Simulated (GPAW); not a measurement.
# SnO2 (Cassiterite, P4_2/mnm): the O K absorption edge, part 2 of 3

What does one-electron theory with a core hole give for the O K edge of SnO2 (Cassiterite, P4_2/mnm)?

GPAW 26.7.0; X-ray absorption from dipole matrix elements to empty bands, plane-wave PAW PBE.

So far. Step 2 (Ground state of the crystal): The mesh shows a gap of 1.28 eV, so the hole is first treated in a charged cell, without the excited electron. Step 3 (Spectrum without a core hole, O atom 3): Main maxima below 24 eV (height): 4.0 eV (1.80) and 10.8 eV (3.01). A K edge sees empty p states on the absorber.

### Step 5. Spectrum with FCH, O atom 3

The holes are 5.7 Å apart. In GPAW the data set carries the hole's charge, so charge=0 means a charged cell and charge=-1 a neutral one. The excited electron is left out and a uniform background balances the charge. After the field has converged, empty bands are computed with the density fixed and the dipole matrix elements are summed.

Input file xas.py:

```python
import numpy as np
from ase import Atoms
from ase.parallel import parprint, paropen
from gpaw import GPAW, PW, FermiDirac, Mixer, MixerDif, setup_paths
from gpaw.test import gen
setup_paths.insert(0, '.')
gen('O', name='fch1s', xcname='PBE', corehole=(1, 0, 1), write_xml=True)
from gpaw.mpi import world
world.barrier()

atoms = Atoms('Sn4O8',
    cell=[[4.738, 0, 3.1865],
     [0, 4.738, 3.1865],
     [0, -4.738, 3.1865]],
    scaled_positions=[[0.5, 0.25, 0.75],
     [0.5, 0.75, 0.25],
     [0, 0, 0],
     [0, 0.5, 0.5],
     [0.8071, 0.9429, 0.75],
     [0.8071, 0.4429, 0.25],
     [0.6929, 0, 0.3071],
     [0.6929, 0.5, 0.8071],
     [0.1929, 0.5571, 0.75],
     [0.1929, 0.0571, 0.25],
     [0.3071, 0, 0.6929],
     [0.3071, 0.5, 0.1929]],
    pbc=True)
atoms.calc = calc = GPAW(legacy_gpaw=True, mode=PW(500, force_complex_dtype=True), xc='PBE', setups={4: 'fch1s'},
    kpts={'size': (3, 3, 3), 'gamma': True}, occupations=FermiDirac(0.02),
    charge=0, mixer=Mixer(0.1, 5, 50), maxiter=150,
    convergence={'density': 0.0001, 'eigenstates': 1e-6}, txt='scf.txt')
energy = atoms.get_potential_energy() + calc.get_reference_energy()
ef = calc.get_fermi_level()
out = dict(energy=energy, fermi=ef, forces=atoms.get_forces().tolist())
parprint(f'all-electron energy {energy:.4f} eV, Fermi level {ef:.4f} eV')
ev = np.array([[calc.get_eigenvalues(k, s) for k in range(len(calc.get_ibz_k_points()))] for s in range(calc.get_number_of_spins())])
out['homo'], out['lumo'], out['counts'] = ev[ev < ef].max(), ev[ev > ef].min(), sorted(set((ev < ef).sum((0, 2)).tolist()))
out['filled'] = (ev[:, 0] < ef).sum(1).tolist()

from ase.units import Ha
from gpaw.xas import dipole_matrix_elements
nb = int(calc.get_number_of_electrons() / 2) + 88
top, nb = nb, nb + 8 + nb // 12
nscf = calc.fixed_density(kpts={'size': (4, 4, 4), 'gamma': True}, nbands=nb,
    convergence={'bands': top, 'eigenstates': 1e-5}, maxiter=60, txt='nscf.txt')
cell = atoms.cell.array
ops = [cell.T @ U.T @ np.linalg.inv(cell.T) for U in nscf.wfs.kd.symmetry.op_scc]
filled = [52]  # bands filled in the ground state, by spin
E = np.arange(-6, 34, 0.1)
fwhm = np.interp(E, [4, 25], [0.9, 3.5])
Y, X, zero, highest = 0, 0, 1e9, 1e9
for spin in range(nscf.get_number_of_spins()):
    wfs = nscf.wfs
    A = dipole_matrix_elements(wfs.setups[4])
    eps = np.zeros((wfs.kd.nibzkpts, nb))
    d = np.zeros((3, A.shape[1], wfs.kd.nibzkpts, nb), complex)
    for kpt in wfs.kpt_u:
        if kpt.s == spin and 4 in kpt.P_ani:
            eps[kpt.k] = kpt.eps_n * Ha
            d[:, :, kpt.k] = (kpt.weight * wfs.nspins / 2) ** 0.5 * np.inner(A, kpt.P_ani[4])
    world.sum(eps)
    world.sum(d)
    T = np.einsum('amkn,bmkn->abkn', d, d.conj()).real
    T = sum(np.einsum('ai,ijkn,bj->abkn', R, T, R) for R in ops) / len(ops)
    empty = np.ones_like(eps, bool) & (np.arange(nb) >= filled[spin])
    zero, highest = min(zero, eps[empty].min()), min(highest, eps[:, top - 1].min())
    lines = [(eps, T, empty)] if spin == 0 else lines + [(eps, T, empty)]
for eps, T, empty in lines:
    f = np.einsum('aakn->akn', T).reshape(3, -1)
    x = eps.ravel() - zero
    w = np.interp(x, E, fwhm) / 2.35482
    g = np.exp(-0.5 * ((E[:, None] - x) / w) ** 2) / (w * (2 * np.pi) ** 0.5)
    Y = Y + (f * empty.ravel()) @ g.T
    X = X + (f * ~empty.ravel()) @ g.T
out.update(E=E.round(2).tolist(), xas=Y.tolist(), xes=X.tolist(), zero=zero, valid=highest - zero, nk=len(eps), nb=nb)
for i in range(0, len(E), 10):
    parprint(f'{E[i]:7.2f}', *(f'{v:10.3e}' for v in Y[:, i]))
import json
with paropen('out.json', 'w') as f:
    json.dump(out, f)
```

The run is started by

```console
$ OMP_NUM_THREADS=1 mpirun -n 2 gpaw python xas.py
```

Numbers of over 12 decimals in the logs are rounded to 6 here.

Output:

```text
Input parameters:
  convergence: {density: 0.0001,
                eigenstates: 1e-06}
  kpts: {gamma: True,
         size: (3, 3, 3)}
  maxiter: 150
  mixer: {backend: pulay,
          beta: 0.1,
          method: separate,
          nmaxold: 5,
          weight: 50}
  mode: {ecut: 500.0,
         force_complex_dtype: True,
         name: pw}
  occupations: {fixmagmom: False,
                name: fermi-dirac,
                width: 0.02}
  setups: {4: fch1s}
  xc: PBE

Initialize ...

[... PAW data sets ...]

Reference energy: -687814.792705  # eV

Spin-paired calculation

[... convergence settings ...]
Symmetries present (total): 2
  [... symmetry matrices ...]

27 k-points: 3 x 3 x 3 Monkhorst-Pack grid
10 k-points in the irreducible part of the Brillouin zone
       k-points in crystal coordinates                weights
   0:     0.00000000    0.00000000    0.00000000          1/27
   1:     0.00000000    0.33333333    0.00000000          2/27
   2:     0.33333333   -0.33333333    0.00000000          4/27
   3:     0.33333333   -0.33333333    0.33333333          2/27
   4:     0.33333333    0.00000000   -0.33333333          4/27
   5:     0.33333333    0.00000000    0.00000000          4/27
   6:     0.33333333    0.00000000    0.33333333          2/27
   7:     0.33333333    0.33333333   -0.33333333          2/27
   8:     0.33333333    0.33333333    0.00000000          4/27
   9:     0.33333333    0.33333333    0.33333333          2/27

Wave functions: Plane wave expansion
  Cutoff energy: 500.000 eV
  Number of coefficients (min, max): 3616, 3661
  Pulay-stress correction: 0.000000 eV/Ang^3 (de/decut=0.000000)
  Using FFTW library
  Wavefunction extrapolation:
    Improved wavefunction reuse through dual PAW basis

Occupation numbers: Fermi-Dirac:
  width: 0.0200  # eV

Eigensolver
   Davidson(niter=2)

Densities:
  Coarse grid: 30*30*30 grid
  Fine grid: 60*60*60 grid
  Total Charge: 1.000000

Density mixing:
  Method: separate
  Backend: pulay
  Linear mixing parameter: 0.1
  old densities: 5
  Width of damping distribution: 1.1
  Damping of long wavelength oscillations: 50

[... Hamiltonian set-up ...]
Number of atoms: 12
Number of atomic orbitals: 68
Number of bands in calculation: 67
Number of valence electrons: 104
Bands to converge: occupied

... initialized

Initializing position-dependent things.

Density initialized from atomic densities
Creating initial wave functions:
  67 bands from LCAO basis set

                   O

                On
                   O
           O  O
         Sn  Sn
                O
           O
           O
         Sn

Atomic positions and initial magnetic moments

Positions:
   0 Sn     2.369000   -2.369000    4.779750    ( 0.0000,  0.0000,  0.0000)
   1 Sn     2.369000    2.369000    4.779750    ( 0.0000,  0.0000,  0.0000)
   2 Sn     0.000000    0.000000    0.000000    ( 0.0000,  0.0000,  0.0000)
   3 Sn     0.000000    0.000000    3.186500    ( 0.0000,  0.0000,  0.0000)
   4 O      3.824040    0.913960    7.966250    ( 0.0000,  0.0000,  0.0000)
   5 O      3.824040    0.913960    4.779750    ( 0.0000,  0.0000,  0.0000)
   6 O      3.282960   -1.455040    3.186500    ( 0.0000,  0.0000,  0.0000)
   7 O      3.282960   -1.455040    6.373000    ( 0.0000,  0.0000,  0.0000)
   8 O      0.913960   -0.913960    4.779750    ( 0.0000,  0.0000,  0.0000)
   9 O      0.913960   -0.913960    1.593250    ( 0.0000,  0.0000,  0.0000)
  10 O      1.455040   -3.282960    3.186500    ( 0.0000,  0.0000,  0.0000)
  11 O      1.455040    1.455040    3.186500    ( 0.0000,  0.0000,  0.0000)

Unit cell:
           periodic     x           y           z      points  spacing
  1. axis:    yes    4.738000    0.000000    3.186500    30     0.1579
  2. axis:    yes    0.000000    4.738000    3.186500    30     0.1539
  3. axis:    yes    0.000000   -4.738000    3.186500    30     0.1539

  Lengths:   5.709853   5.709853   5.709853
  Angles:  112.155089  71.853814  71.853814

Effective grid spacing dv^(1/3) = 0.1743

iter:   1  -114.489416
iter:   2  -107.425007   -0.77  -0.91
iter:   3   -98.726313   -0.38  -1.01
iter:   4   -98.731098   -1.43  -1.37
iter:   5   -98.676170   -1.89  -1.50
iter:   6   -98.595800   -2.05  -1.97
iter:   7   -98.541713   -2.88  -2.29
iter:   8   -98.535727   -4.03  -2.45
iter:   9   -98.532823c  -3.59  -2.57
iter:  10   -98.531177c  -4.20  -3.04
iter:  11   -98.531142c  -5.39  -3.41
iter:  12   -98.531133c  -5.98  -3.47
iter:  13   -98.531122c  -5.98  -3.58
iter:  14   -98.531118c  -6.63c -3.74
iter:  15   -98.531117c  -6.54c -3.82
iter:  16   -98.531107c  -6.67c -3.94
iter:  17   -98.531106c  -7.22c -4.51c

Converged after 17 iterations.

Dipole moment: (0.380532, -0.178935, 0.719425) |e|*Ang

Energy contributions relative to reference atoms: (reference = -687814.792705)

Kinetic:       +114.954805
Potential:     -117.584149
External:        +0.000000
XC:             -94.908105
Entropy (-ST):   -0.000000
Local:           -0.993657
SIC:             +0.000000
--------------------------
Free energy:    -98.531106
Extrapolated:   -98.531106

Showing only first 2 kpts
 Kpt  Band  Eigenvalues  Occupancy
  0    50      5.50747    2.00000
  0    51      6.16537    2.00000
  0    52      7.07731    0.00000
  0    53     10.65894    0.00000

  1    50      5.60729    2.00000
  1    51      5.90696    2.00000
  1    52      8.97597    0.00000
[...]
Fermi level: 6.63762

Gap: 0.912 eV
Transition (v -> c):
  (s=0, k=0, n=51, [0.00, 0.00, 0.00]) -> (s=0, k=0, n=52, [0.00, 0.00, 0.00])
No difference between direct/indirect transitions

Forces in eV/Ang:
  0 Sn   -2.14590    2.14590    0.00009
  1 Sn   -0.09132    0.09132    0.00007
  2 Sn    1.61708   -1.61708    2.61129
  3 Sn    1.61700   -1.61700   -2.61087
  4 O    -0.47073    0.47073   -0.00175
  5 O    -0.18831    0.18831   -0.00071
  6 O     0.30215    0.14506    0.13818
  7 O     0.30235    0.14471   -0.13830
  8 O    -0.85483    0.85483    0.00071
  9 O     0.20070   -0.20070    0.00074
 10 O    -0.14506   -0.30215    0.13818
 11 O    -0.14471   -0.30235   -0.13830
Scalar-relativistic atomic PBE calculation for O (Oxygen, Z=8)
Core hole in 1s state (1s occupation: 1.0)
300 radial gridpoints.
|------------------------------------------------|
|------------------------------------------------|
[... the atom generator's iteration count ...]

Energy contributions:
-------------------------
Kinetic:      +54.482386
XC:            -6.221029
Potential:   -102.872811
-------------------------
Total:        -54.611454

state      eigenvalue         ekin         rmax
-----------------------------------------------
1s^1.0 :   -21.894578    30.998381        0.126
2s^2.0 :    -1.608483     4.112072        0.796
2p^4.0 :    -1.062351     3.814965        0.685
-----------------------------------------------
(units: Bohr and Hartree)

Generating PAW setup
Kinetic energy of the core from tauc = 31.023928
Cutoffs:
rc(s)=1.300
rc(p)=1.130
rc(d)=1.170
rc(vbar)=1.300
rc(comp)=1.260
rc(nct)=1.300

Kinetic energy of the core states: 30.998381
Charge: 1.0
Core electrons: 1.0
Valence electrons: 6.0
Pseudo-core charge: 0.000187
Shape function alpha=6.299
Pseudo-electron charge 5.288669
state    eigenvalue         norm
--------------------------------
2s(2) :    -1.608483     1.066038
*s    :    -0.608483
2p(4) :    -1.062351     0.789101
*p    :    -0.062351
*d    :     0.000000
--------------------------------

Diagonalizing with gridspacing h=0.050

state   all-electron     PAW
-------------------------------
2s:      -1.608483    -1.609927
2p:      -1.062351    -1.068630
*d:                   -0.061610
*f:                   -0.013338
-------------------------------
all-electron energy -687913.3238 eV, Fermi level 6.6376 eV
[...]
31.00  7.253e-05  7.253e-05  7.122e-05
  32.00  8.107e-05  8.107e-05  7.531e-05
  33.00  8.013e-05  8.013e-05  6.609e-05
```

The job ended after 2.8 min (2 MPI ranks of Arm Neoverse V2, shared host; peak memory 0.45 GiB; 5.5 min of CPU time).

The O K spectrum, O atom 3, full core hole (charged cell) (energy from the lowest empty level; intensity scaled to a mean of 1 over the first 20 eV; polarised curves are means over the symmetry-equivalent atoms):

```tsv
E (eV)	isotropic	ε ⊥ c	ε ∥ c
-2.0	0.00	0.00	0.00
-1.0	0.00	0.00	0.00
0.0	0.00	0.00	0.00
1.0	0.09	0.08	0.11
2.0	0.25	0.22	0.30
3.0	1.17	1.08	1.37
4.0	2.40	1.64	3.93
5.0	1.39	0.92	2.32
6.0	0.65	0.63	0.67
7.0	1.18	1.03	1.47
8.0	1.59	1.46	1.85
9.0	2.39	2.37	2.43
10.0	2.59	3.05	1.66
11.0	1.81	2.22	1.00
12.0	1.00	1.11	0.78
13.0	0.45	0.45	0.43
14.0	0.32	0.35	0.27
15.0	0.29	0.33	0.22
16.0	0.36	0.37	0.34
17.0	0.48	0.48	0.48
18.0	0.61	0.65	0.53
19.0	0.67	0.74	0.55
20.0	0.66	0.71	0.56
21.0	0.66	0.70	0.59
22.0	0.72	0.75	0.67
23.0	0.81	0.79	0.83
24.0	0.89	0.79	1.08
25.0	0.99	0.80	1.36
26.0	1.08	0.86	1.53
27.0	1.08	0.89	1.48
28.0	1.01	0.88	1.27
29.0	0.98	0.93	1.09
30.0	1.09	1.08	1.12
31.0	1.30	1.30	1.28
32.0	1.42	1.46	1.35
```

Main maxima below 24 eV (height): 4.1 eV (2.42) and 9.6 eV (2.75). 

The hole costs E(hole) − E(ground) = 530.35 eV, and the lowest empty level of the hole cell on the spectrum's mesh lies at 7.08 eV, which puts the zero at 537.43 eV. One term is added: -8.91 eV, since the hole is spin-paired here and a spin-polarised one costs that much less in the free atom (computed apart). The photon energy is then 528.52 eV. The functional and the charged cell's background leave an error of a few eV in such absolute values.

### Step 6. Excitation energy, O atom 3

With the excited electron kept in the cell the system stays neutral, and the energy difference is an excitation energy by itself. In a small cell that electron takes up a good share of the lowest empty band, or all of one, which shifts the value from the true onset.

Changed against the first core-hole run: core hole to XCH, with the smearing that suits a partly filled band.

Input file scf.py:

```python
import numpy as np
from ase import Atoms
from ase.parallel import parprint, paropen
from gpaw import GPAW, PW, FermiDirac, Mixer, MixerDif, setup_paths
from gpaw.test import gen
setup_paths.insert(0, '.')
gen('O', name='fch1s', xcname='PBE', corehole=(1, 0, 1), write_xml=True)
from gpaw.mpi import world
world.barrier()

atoms = Atoms('Sn4O8',
    cell=[[4.738, 0, 3.1865],
     [0, 4.738, 3.1865],
     [0, -4.738, 3.1865]],
    scaled_positions=[[0.5, 0.25, 0.75],
     [0.5, 0.75, 0.25],
     [0, 0, 0],
     [0, 0.5, 0.5],
     [0.8071, 0.9429, 0.75],
     [0.8071, 0.4429, 0.25],
     [0.6929, 0, 0.3071],
     [0.6929, 0.5, 0.8071],
     [0.1929, 0.5571, 0.75],
     [0.1929, 0.0571, 0.25],
     [0.3071, 0, 0.6929],
     [0.3071, 0.5, 0.1929]],
    pbc=True)
atoms.calc = calc = GPAW(legacy_gpaw=True, mode=PW(500, force_complex_dtype=True), xc='PBE', setups={4: 'fch1s'},
    kpts={'size': (3, 3, 3), 'gamma': True}, occupations=FermiDirac(0.04),
    charge=-1, mixer=Mixer(0.1, 5, 50), maxiter=150,
    convergence={'density': 0.0001, 'eigenstates': 1e-6}, txt='scf.txt')
energy = atoms.get_potential_energy() + calc.get_reference_energy()
ef = calc.get_fermi_level()
out = dict(energy=energy, fermi=ef, forces=atoms.get_forces().tolist())
parprint(f'all-electron energy {energy:.4f} eV, Fermi level {ef:.4f} eV')
ev = np.array([[calc.get_eigenvalues(k, s) for k in range(len(calc.get_ibz_k_points()))] for s in range(calc.get_number_of_spins())])
out['homo'], out['lumo'], out['counts'] = ev[ev < ef].max(), ev[ev > ef].min(), sorted(set((ev < ef).sum((0, 2)).tolist()))
out['filled'] = (ev[:, 0] < ef).sum(1).tolist()
import json
with paropen('out.json', 'w') as f:
    json.dump(out, f)
```

The run is started by

```console
$ OMP_NUM_THREADS=1 mpirun -n 2 gpaw python scf.py
```

Output:

```text
Input parameters:
  charge: -1
  convergence: {density: 0.0001,
                eigenstates: 1e-06}
  kpts: {gamma: True,
         size: (3, 3, 3)}
  maxiter: 150
  mixer: {backend: pulay,
          beta: 0.1,
          method: separate,
          nmaxold: 5,
          weight: 50}
  mode: {ecut: 500.0,
         force_complex_dtype: True,
         name: pw}
  occupations: {fixmagmom: False,
[...]
2s(2) :    -1.608483     1.066038
*s    :    -0.608483
2p(4) :    -1.062351     0.789101
*p    :    -0.062351
*d    :     0.000000
--------------------------------

Diagonalizing with gridspacing h=0.050

state   all-electron     PAW
-------------------------------
2s:      -1.608483    -1.609927
2p:      -1.062351    -1.068630
*d:                   -0.061610
*f:                   -0.013338
-------------------------------
all-electron energy -687904.3865 eV, Fermi level 9.6532 eV
[key lines of the parts left out:]
Converged after 16 iterations.
Dipole moment: (0.319487, -0.056167, 0.635543) |e|*Ang
Free energy:    -89.595506
Fermi level: 9.65323
```

Run time: 34 s. Hardware: 2 MPI ranks; peak memory 0.27 GiB.

The total-energy difference is 539.29 eV. With the free-atom term of -8.91 eV for this edge, the photon energy is 530.38 eV.

### Step 7. Reference energy of the cell

The cell and mesh change for the next run, so it gets a reference energy of its own.

Input file scf.py:

```python
import numpy as np
from ase import Atoms
from ase.parallel import parprint, paropen
from gpaw import GPAW, PW, FermiDirac, Mixer, MixerDif, setup_paths
from gpaw.test import gen
setup_paths.insert(0, '.')
gen('O', name='nch1s', xcname='PBE', corehole=(1, 0, 0), write_xml=True)
from gpaw.mpi import world
world.barrier()

atoms = Atoms('Sn2O4',
    cell=[[0, 0, 3.1865],
     [4.738, 0, 0],
     [0, 4.738, 0]],
    scaled_positions=[[0.5, 0.5, 0.5],
     [0, 0, 0],
     [0.5, 0.8071, 0.1929],
     [0, 0.6929, 0.6929],
     [0.5, 0.1929, 0.8071],
     [0, 0.3071, 0.3071]],
    pbc=True)
atoms.calc = calc = GPAW(legacy_gpaw=True, mode=PW(500, force_complex_dtype=True), xc='PBE', setups={2: 'nch1s'},
    kpts={'size': (5, 3, 3), 'gamma': True}, occupations=FermiDirac(0.02),
    charge=0, mixer=Mixer(0.1, 5, 50), maxiter=150,
    convergence={'density': 0.0001, 'eigenstates': 1e-6}, txt='scf.txt')
energy = atoms.get_potential_energy() + calc.get_reference_energy()
ef = calc.get_fermi_level()
out = dict(energy=energy, fermi=ef, forces=atoms.get_forces().tolist())
parprint(f'all-electron energy {energy:.4f} eV, Fermi level {ef:.4f} eV')
ev = np.array([[calc.get_eigenvalues(k, s) for k in range(len(calc.get_ibz_k_points()))] for s in range(calc.get_number_of_spins())])
out['homo'], out['lumo'], out['counts'] = ev[ev < ef].max(), ev[ev > ef].min(), sorted(set((ev < ef).sum((0, 2)).tolist()))
out['filled'] = (ev[:, 0] < ef).sum(1).tolist()
import json
with paropen('out.json', 'w') as f:
    json.dump(out, f)
```

Output:

```text
Input parameters:
  convergence: {density: 0.0001,
                eigenstates: 1e-06}
  kpts: {gamma: True,
         size: (5, 3, 3)}
  maxiter: 150
  mixer: {backend: pulay,
          beta: 0.1,
          method: separate,
          nmaxold: 5,
          weight: 50}
  mode: {ecut: 500.0,
         force_complex_dtype: True,
         name: pw}
  occupations: {fixmagmom: False,
                name: fermi-dirac,
[...]
2s(2) :    -0.880545     1.081993
*s    :     0.119455
2p(4) :    -0.331818     0.878848
*p    :     0.668182
*d    :     0.000000
--------------------------------

Diagonalizing with gridspacing h=0.050

state   all-electron     PAW
-------------------------------
2s:      -0.880545    -0.881653
2p:      -0.331818    -0.335594
*d:                    0.049820
*f:                    0.077145
-------------------------------
all-electron energy -344221.8279 eV, Fermi level 6.8908 eV
[key lines of the parts left out:]
Converged after 12 iterations.
Dipole moment: (-0.000000, 0.000000, -0.000000) |e|*Ang
Free energy:    -37.031971
Fermi level: 6.89083
```

It took 8 s on 2 MPI ranks; peak memory 0.19 GiB.

[end of part 2 of 3]

[Banner, clock and machine lines of the logs are left out without a mark of their own.]

[Logs are printed without paths, hosts, clocks, repeated set-up lines and the standing remarks that a program may print on its own settings, such as how far it seeks lower states.]

[Hosts, paths, dates, database ids (printed as entryN), source tags and the programs' standing remarks are cut or masked in the printed files.]

[Lists of maxima count a maximum above −3 eV only where it reaches 4 % of the highest in the window and stands out from its surroundings by 2 % of it (1.5 % where it reaches 55 %); shoulders and weaker maxima are passed over, and of the rest the first, up to two pre-edge ones and the few strongest are named.]
